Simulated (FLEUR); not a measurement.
# 1 ML Fe on W(001), 2 substrate layers: a list in the functional, part 2 of 5

Aim: see how far the moments and order energies of 1 ML Fe on W(001), 2 substrate layers move with the functional, and what each set costs.

FLEUR MaX-R8.1; several functionals; all-electron FLAPW film, Dirac cores, scalar-relativistic bands.

So far, largest spin moment in the muffin-tin sphere (μB): step 2 (rung 1 (LDA (VWN)), start ferro +) 2.41; step 3 (rung 1 (LDA (VWN)), start antiferro q=(1/2,1/2,0) +-) 2.65.

### Step 4. Set 2 (PBE), start ferro +

Level of this step: PBE; all-electron FLAPW film, Dirac cores, scalar-relativistic bands (FLEUR).

The k list default-1 (kpts.xml, not shown) is a Γ-centred 8×8×1 mesh.

inp.xml

```
<?xml version="1.0" encoding="UTF-8" standalone="no"?>
<fleurInput fleurInputVersion="0.39">
   <comment>
      FeW2
   </comment>
   <calculationSetup>
      <cutoffs Kmax="3.6" Gmax="10.8" GmaxXC="10.8" numbands="0"/>
      <scfLoop itmax="120" minDistance="0.00002" maxIterBroyd="15" imix="Anderson" alpha="0.03" precondParam="0.0" spinf="2.0" sdNocoIR="T"/>
      <coreElectrons ctail="T" frcor="F" kcrel="0" coretail_lmax="0"/>
      <xcFunctional name="pbe" relativisticCorrections="F"/>
      <magnetism jspins="2"/>
      <soc l_soc="F" theta="0.0" phi="0.0" spav="F"/>
      <expertModes spex="0" secvar="F"/>
      <geometryOptimization l_f="F" forcealpha="1.0" forcemix="BFGS" epsdisp="0.00001" epsforce="0.00001"/>
      <ldaU l_linMix="F" mixParam="0.05" spinf="1.0"/>
   </calculationSetup>
   <cell>
      <bzIntegration valenceElectrons="44.0" mode="hist" fermiSmearingEnergy="0.00183747">
         <kPointListSelection listName="default-1"/>
         <xi:include xmlns:xi="http://www.w3.org/2001/XInclude" href="kpts.xml"> </xi:include>
      </bzIntegration>
      <xi:include xmlns:xi="http://www.w3.org/2001/XInclude" href="sym.xml"> </xi:include>
      <filmLattice scale="1.0" dVac="11.12" dTilda="13.62">
         <bravaisMatrixFilm>
            <row-1>    5.9803973692603734     0.0000000000000000</row-1>
            <row-2>    0.0000000000000000     5.9803973692603734</row-2>
         </bravaisMatrixFilm>
         <vacuumEnergyParameters vacuum="1" spinUp="-.25" spinDown="-.25"/>
         <vacuumEnergyParameters vacuum="2" spinUp="-.25" spinDown="-.25"/>
      </filmLattice>
   </cell>
   <atomSpecies>
      <species name="Tungsten (W)" element="W" atomicNumber="74">
         <mtSphere radius="2.36" gridPoints="781" logIncrement="0.017"/>
         <atomicCutoffs lmax="8" lnonsphr="6"/>
         <electronConfig flipSpins="F">
            <coreConfig>(1s1/2) (2s1/2) (2p1/2) (2p3/2) (3s1/2) (3p1/2) (3p3/2) (4s1/2) (3d3/2) (3d5/2) (4p1/2) (4p3/2) (4d3/2) (4d5/2) (4f5/2) (4f7/2)</coreConfig>
            <valenceConfig>(5s1/2) (5p1/2) (5p3/2) (6s1/2) (5d3/2) (5d5/2)</valenceConfig>
            <stateOccupation state="(5d3/2)" spinUp="0.800000" spinDown="0.800000"/>
            <stateOccupation state="(5d5/2)" spinUp="1.200000" spinDown="1.200000"/>
         </electronConfig>
         <energyParameters s="6" p="6" d="5" f="5"/>
         <lo type="SCLO" l="0" n="5" eDeriv="0"/>
         <lo type="SCLO" l="1" n="5" eDeriv="0"/>
      </species>
      <species name="Iron (Fe) 2.800" element="Fe" atomicNumber="26">
         <mtSphere radius="2.36" gridPoints="781" logIncrement="0.016"/>
         <atomicCutoffs lmax="8" lnonsphr="6"/>
         <electronConfig flipSpins="F">
            <coreConfig>(1s1/2) (2s1/2) (2p1/2) (2p3/2)</coreConfig>
            <valenceConfig>(3s1/2) (3p1/2) (3p3/2) (4s1/2) (3d3/2) (3d5/2)</valenceConfig>
            <stateOccupation state="(3d3/2)" spinUp="1.4" spinDown="1.0"/>
            <stateOccupation state="(3d5/2)" spinUp="3.0" spinDown="0.6"/>
         </electronConfig>
         <energyParameters s="4" p="4" d="3" f="4"/>
         <lo type="SCLO" l="0" n="3" eDeriv="0"/>
         <lo type="SCLO" l="1" n="3" eDeriv="0"/>
      </species>
   </atomSpecies>
   <atomGroups>
      <atomGroup species="Tungsten (W)">
         <filmPos label="                   1">.0000000000 .0000000000 -2.8012962318</filmPos>
         <force calculate="T" relaxXYZ="TTT"/>
      </atomGroup>
      <atomGroup species="Tungsten (W)">
         <filmPos label="                   2">1.000/2.000 1.000/2.000 .1888903342</filmPos>
         <force calculate="T" relaxXYZ="TTT"/>
      </atomGroup>
      <atomGroup species="Iron (Fe) 2.800">
         <filmPos label="                   3">.0000000000 .0000000000 2.8012962318</filmPos>
         <force calculate="T" relaxXYZ="TTT"/>
      </atomGroup>
   </atomGroups>
   <output dos="F" band="F" slice="F">
      <bandDOS minEnergy="-.5*Htr" maxEnergy="0.5*Htr" sigma="0.015" storeEVData="T"/>
      <plotting iplot="0" polar="F">
         <plot TwoD="T" vec1="  1.0  0.0  0.0" vec2="  0.0  1.0  0.0" vec3="  0.0  0.0  1.0" zero="  0.0  0.0 -0.5" file="plot"/>
      </plotting>
      <moessbauerParams electricFieldGradient="F" isomerShift="F" coreHyperfine="F" valenceHyperfine="F"/>
   </output>
</fleurInput>
```

crystal.txt

```
FeW2
&input film=T cartesian=F /
3.16469000000  0.00000000000  0.00000000000
0.00000000000  3.16469000000  0.00000000000
0.00000000000  0.00000000000  1.00000000000
1.8897261246
1.0 1.0 1.0

3
74 0.00000000000  0.00000000000  -2.80129623184
74 0.50000000000  0.50000000000  0.18889033415
26 0.00000000000  0.00000000000  2.80129623184 : 2.800

&kpt div1=8 div2=8 div3=1 gamma=T /
```

Run with:

```bash
$ OMP_NUM_THREADS=1 inpgen -f crystal.txt > inpgen.log  # inp.xml is then edited as shown
$ OMP_NUM_THREADS=1 mpirun -n 4 fleur_MPI > fleur.log
```

The program printed:

```text
[banner, memory and clock lines left out]
Welcome to FLEUR        (www.flapw.de)
      MaX-Release 8.1          (www.max-centre.eu)

 ========== k-point set info ==========
 Selected k-point list: default-1
 k-point list type: mesh
 0 x 0 x 0
 Number of k points: 16

 [... set-up left out ...]
 Iteration:     1   Distance:      14.90761732 me/bohr^3
 Iteration:     2   Distance:      13.55844373 me/bohr^3
 Iteration:     3   Distance:      12.51174061 me/bohr^3
 Iteration:     4   Distance:      12.19081168 me/bohr^3
 Iteration:     5   Distance:      10.05306644 me/bohr^3
[...]
<sumOfEigenvalues value="   -20625.2142756050">
               <coreElectrons value="-20570.9000212349"/>
               <valenceElectrons value="-54.3142543701"/>
            </sumOfEigenvalues>
         [... left out ...]
            <freeEnergy value="-33604.9195684708"/>
            <extrapolationTo0K value="-33604.9188631674"/>
         </totalEnergy>
         <densityConvergence units="me/bohr^3">
            <chargeDensity spin="1" distance="0.0000020914"/>
            <chargeDensity spin="2" distance="0.0000066963"/>
            <overallChargeDensity distance="0.0000068181"/>
            <spinDensity distance="0.0000072071"/>
         </densityConvergence>
      </iteration>
```

It took 87 s on 4 MPI ranks of Arm Neoverse V2, shared host; peak memory 0.33 GiB.

This step gave:

```yaml
free_energy: -914436.4461 eV
program_s_band_gap_on_this_mesh_in_a_metal_only_a_level_spacing: 0.08154 eV
magnetization: 2.916 μB
final_state: ferromagnetic, with opposed induced moments
largest_moment: 2.540 μB
```

The largest moment moves by +0.13 μB from set 1, at 1.5 times its CPU time.

### Step 5. Set 2 (PBE), start antiferro q=(1/2,1/2,0) +-

The k list default-1 (kpts.xml, not shown) is a Γ-centred 4×8×1 mesh.

inp.xml, as its differences from that of step 4:

```diff
@@ -17,3 +17,3 @@
    <cell>
-      <bzIntegration valenceElectrons="44.0" mode="hist" fermiSmearingEnergy="0.00183747">
+      <bzIntegration valenceElectrons="88.0" mode="hist" fermiSmearingEnergy="0.00183747">
          <kPointListSelection listName="default-1"/>
@@ -24,4 +24,4 @@
          <bravaisMatrixFilm>
-            <row-1>    5.9803973692603734     0.0000000000000000</row-1>
-            <row-2>    0.0000000000000000     5.9803973692603734</row-2>
+            <row-1>   11.9607947385207467     0.0000000000000000</row-1>
+            <row-2>    5.9803973692603734     5.9803973692603734</row-2>
          </bravaisMatrixFilm>
@@ -58,2 +58,15 @@
       </species>
+      <species name="Iron (Fe) -2.800" element="Fe" atomicNumber="26">
+         <mtSphere radius="2.36" gridPoints="781" logIncrement="0.016"/>
+         <atomicCutoffs lmax="8" lnonsphr="6"/>
+         <electronConfig flipSpins="F">
+            <coreConfig>(1s1/2) (2s1/2) (2p1/2) (2p3/2)</coreConfig>
+            <valenceConfig>(3s1/2) (3p1/2) (3p3/2) (4s1/2) (3d3/2) (3d5/2)</valenceConfig>
+            <stateOccupation state="(3d3/2)" spinUp="1.0" spinDown="1.4"/>
+            <stateOccupation state="(3d5/2)" spinUp="0.6" spinDown="3.0"/>
+         </electronConfig>
+         <energyParameters s="4" p="4" d="3" f="4"/>
+         <lo type="SCLO" l="0" n="3" eDeriv="0"/>
+         <lo type="SCLO" l="1" n="3" eDeriv="0"/>
+      </species>
    </atomSpecies>
@@ -65,3 +78,8 @@
       <atomGroup species="Tungsten (W)">
-         <filmPos label="                   2">1.000/2.000 1.000/2.000 .1888903342</filmPos>
+         <filmPos label="                   2">1.000/2.000 .0000000000 -2.8012962318</filmPos>
+         <force calculate="T" relaxXYZ="TTT"/>
+      </atomGroup>
+      <atomGroup species="Tungsten (W)">
+         <filmPos label="                   3">.0000000000 1.000/2.000 .1888903342</filmPos>
+         <filmPos label="                   4">1.000/2.000 1.000/2.000 .1888903342</filmPos>
          <force calculate="T" relaxXYZ="TTT"/>
@@ -69,3 +87,7 @@
       <atomGroup species="Iron (Fe) 2.800">
-         <filmPos label="                   3">.0000000000 .0000000000 2.8012962318</filmPos>
+         <filmPos label="                   5">.0000000000 .0000000000 2.8012962318</filmPos>
+         <force calculate="T" relaxXYZ="TTT"/>
+      </atomGroup>
+      <atomGroup species="Iron (Fe) -2.800">
+         <filmPos label="                   6">1.000/2.000 .0000000000 2.8012962318</filmPos>
          <force calculate="T" relaxXYZ="TTT"/>
```

crystal.txt

```
FeW2
&input film=T cartesian=F /
6.32938000000  0.00000000000  0.00000000000
3.16469000000  3.16469000000  0.00000000000
0.00000000000  0.00000000000  1.00000000000
1.8897261246
1.0 1.0 1.0

6
74 0.00000000000  0.00000000000  -2.80129623184
74 0.50000000000  0.00000000000  -2.80129623184
74 0.00000000000  0.50000000000  0.18889033415
74 0.50000000000  0.50000000000  0.18889033415
26 0.00000000000  0.00000000000  2.80129623184 : 2.800
26 0.50000000000  0.00000000000  2.80129623184 : -2.800

&kpt div1=4 div2=8 div3=1 gamma=T /
```

The program printed:

```text
[banner, memory and clock lines left out]
Welcome to FLEUR        (www.flapw.de)
      MaX-Release 8.1          (www.max-centre.eu)

 ========== k-point set info ==========
 Selected k-point list: default-1
 k-point list type: mesh
 0 x 0 x 0
 Number of k points: 16

 [... set-up left out ...]
 Iteration:     1   Distance:      14.79542358 me/bohr^3
 Iteration:     2   Distance:      13.63095104 me/bohr^3
 Iteration:     3   Distance:      12.45922444 me/bohr^3
 Iteration:     4   Distance:      10.61017287 me/bohr^3
 Iteration:     5   Distance:       7.78826700 me/bohr^3
[...]
<sumOfEigenvalues value="   -41249.7748920379">
               <coreElectrons value="-41141.2065685512"/>
               <valenceElectrons value="-108.5683234868"/>
            </sumOfEigenvalues>
         [... left out ...]
            <freeEnergy value="-67209.8507349018"/>
            <extrapolationTo0K value="-67209.8495860575"/>
         </totalEnergy>
         <densityConvergence units="me/bohr^3">
            <chargeDensity spin="1" distance="0.0000077642"/>
            <chargeDensity spin="2" distance="0.0000077521"/>
            <overallChargeDensity distance="0.0000110853"/>
            <spinDensity distance="0.0000108569"/>
         </densityConvergence>
      </iteration>
```

Elapsed: 4.9 min, on 4 MPI ranks; peak memory 0.68 GiB; 20 min of CPU time.

This step gave:

| Property | Result |
| --- | --- |
| free energy | -1828873.2079 eV |
| program's band gap on this mesh (in a metal only a level spacing) | 0 eV |
| magnetization | 0 μB |
| final state | antiferromagnetic |
| largest moment | 2.788 μB |

This start lies -157.8 meV a seeded atom from the first, a change of -11.4 meV since set 1; its largest moment is 2.79 μB.

### Step 6. Set 3 (PBEsol), start ferro +

The k list default-1 (kpts.xml, not shown) is a Γ-centred 8×8×1 mesh.

inp.xml, as its differences from that of step 5:

```diff
@@ -9,3 +9,3 @@
       <coreElectrons ctail="T" frcor="F" kcrel="0" coretail_lmax="0"/>
-      <xcFunctional name="pbe" relativisticCorrections="F"/>
+      <xcFunctional name="PBEs" relativisticCorrections="F"/>
       <magnetism jspins="2"/>
@@ -17,3 +17,3 @@
    <cell>
-      <bzIntegration valenceElectrons="88.0" mode="hist" fermiSmearingEnergy="0.00183747">
+      <bzIntegration valenceElectrons="44.0" mode="hist" fermiSmearingEnergy="0.00183747">
          <kPointListSelection listName="default-1"/>
@@ -24,4 +24,4 @@
          <bravaisMatrixFilm>
-            <row-1>   11.9607947385207467     0.0000000000000000</row-1>
-            <row-2>    5.9803973692603734     5.9803973692603734</row-2>
+            <row-1>    5.9803973692603734     0.0000000000000000</row-1>
+            <row-2>    0.0000000000000000     5.9803973692603734</row-2>
          </bravaisMatrixFilm>
@@ -58,15 +58,2 @@
       </species>
-      <species name="Iron (Fe) -2.800" element="Fe" atomicNumber="26">
-         <mtSphere radius="2.36" gridPoints="781" logIncrement="0.016"/>
-         <atomicCutoffs lmax="8" lnonsphr="6"/>
-         <electronConfig flipSpins="F">
-            <coreConfig>(1s1/2) (2s1/2) (2p1/2) (2p3/2)</coreConfig>
-            <valenceConfig>(3s1/2) (3p1/2) (3p3/2) (4s1/2) (3d3/2) (3d5/2)</valenceConfig>
-            <stateOccupation state="(3d3/2)" spinUp="1.0" spinDown="1.4"/>
-            <stateOccupation state="(3d5/2)" spinUp="0.6" spinDown="3.0"/>
-         </electronConfig>
-         <energyParameters s="4" p="4" d="3" f="4"/>
-         <lo type="SCLO" l="0" n="3" eDeriv="0"/>
-         <lo type="SCLO" l="1" n="3" eDeriv="0"/>
-      </species>
    </atomSpecies>
@@ -78,8 +65,3 @@
       <atomGroup species="Tungsten (W)">
-         <filmPos label="                   2">1.000/2.000 .0000000000 -2.8012962318</filmPos>
-         <force calculate="T" relaxXYZ="TTT"/>
-      </atomGroup>
-      <atomGroup species="Tungsten (W)">
-         <filmPos label="                   3">.0000000000 1.000/2.000 .1888903342</filmPos>
-         <filmPos label="                   4">1.000/2.000 1.000/2.000 .1888903342</filmPos>
+         <filmPos label="                   2">1.000/2.000 1.000/2.000 .1888903342</filmPos>
          <force calculate="T" relaxXYZ="TTT"/>
@@ -87,7 +69,3 @@
       <atomGroup species="Iron (Fe) 2.800">
-         <filmPos label="                   5">.0000000000 .0000000000 2.8012962318</filmPos>
-         <force calculate="T" relaxXYZ="TTT"/>
-      </atomGroup>
-      <atomGroup species="Iron (Fe) -2.800">
-         <filmPos label="                   6">1.000/2.000 .0000000000 2.8012962318</filmPos>
+         <filmPos label="                   3">.0000000000 .0000000000 2.8012962318</filmPos>
          <force calculate="T" relaxXYZ="TTT"/>
```

crystal.txt

```
FeW2
&input film=T cartesian=F /
3.16469000000  0.00000000000  0.00000000000
0.00000000000  3.16469000000  0.00000000000
0.00000000000  0.00000000000  1.00000000000
1.8897261246
1.0 1.0 1.0

3
74 0.00000000000  0.00000000000  -2.80129623184
74 0.50000000000  0.50000000000  0.18889033415
26 0.00000000000  0.00000000000  2.80129623184 : 2.800

&kpt div1=8 div2=8 div3=1 gamma=T /
```

The program printed:

```text
[banner, memory and clock lines left out]
Welcome to FLEUR        (www.flapw.de)
      MaX-Release 8.1          (www.max-centre.eu)

 ========== k-point set info ==========
 Selected k-point list: default-1
 k-point list type: mesh
 0 x 0 x 0
 Number of k points: 16

 [... set-up left out ...]
 Iteration:     1   Distance:      15.16918775 me/bohr^3
 Iteration:     2   Distance:      13.63432460 me/bohr^3
 Iteration:     3   Distance:      12.57020434 me/bohr^3
 Iteration:     4   Distance:      12.29283308 me/bohr^3
 Iteration:     5   Distance:      10.09214067 me/bohr^3
[...]
<sumOfEigenvalues value="   -20618.5946250259">
               <coreElectrons value="-20564.2316604071"/>
               <valenceElectrons value="-54.3629646189"/>
            </sumOfEigenvalues>
         [... left out ...]
            <freeEnergy value="-33594.2673160479"/>
            <extrapolationTo0K value="-33594.2665902349"/>
         </totalEnergy>
         <densityConvergence units="me/bohr^3">
            <chargeDensity spin="1" distance="0.0000023607"/>
            <chargeDensity spin="2" distance="0.0000057242"/>
            <overallChargeDensity distance="0.0000059413"/>
            <spinDensity distance="0.0000064328"/>
         </densityConvergence>
      </iteration>
```

Elapsed: 86 s, on 4 MPI ranks; peak memory 0.33 GiB; 5.7 min of CPU time.

Read from the output:

```yaml
free_energy: -914146.5836 eV
program_s_band_gap_on_this_mesh_in_a_metal_only_a_level_spacing: 0.06826 eV
magnetization: 2.892 μB
final_state: ferromagnetic, with opposed induced moments
largest_moment: 2.531 μB
```

The largest moment moves by -0.01 μB from set 2, at 0.99 times its CPU time.

(Continued in part 3 of 5.)

[Logs and program files are shortened in this print: banners, set-up blocks, solver, clock and traceback lines can be left out without a mark of their own.]

[Logs are printed without paths, hosts, clocks, repeated set-up lines and the standing remarks that a program may print on its own settings, such as how far it seeks lower states.]

[Hosts, paths, dates, database ids (printed as entryN), source tags and the programs' standing remarks are cut or masked in the printed files.]

[Where a cell is said to come from a database of computed structures, the database is the Materials Project.]
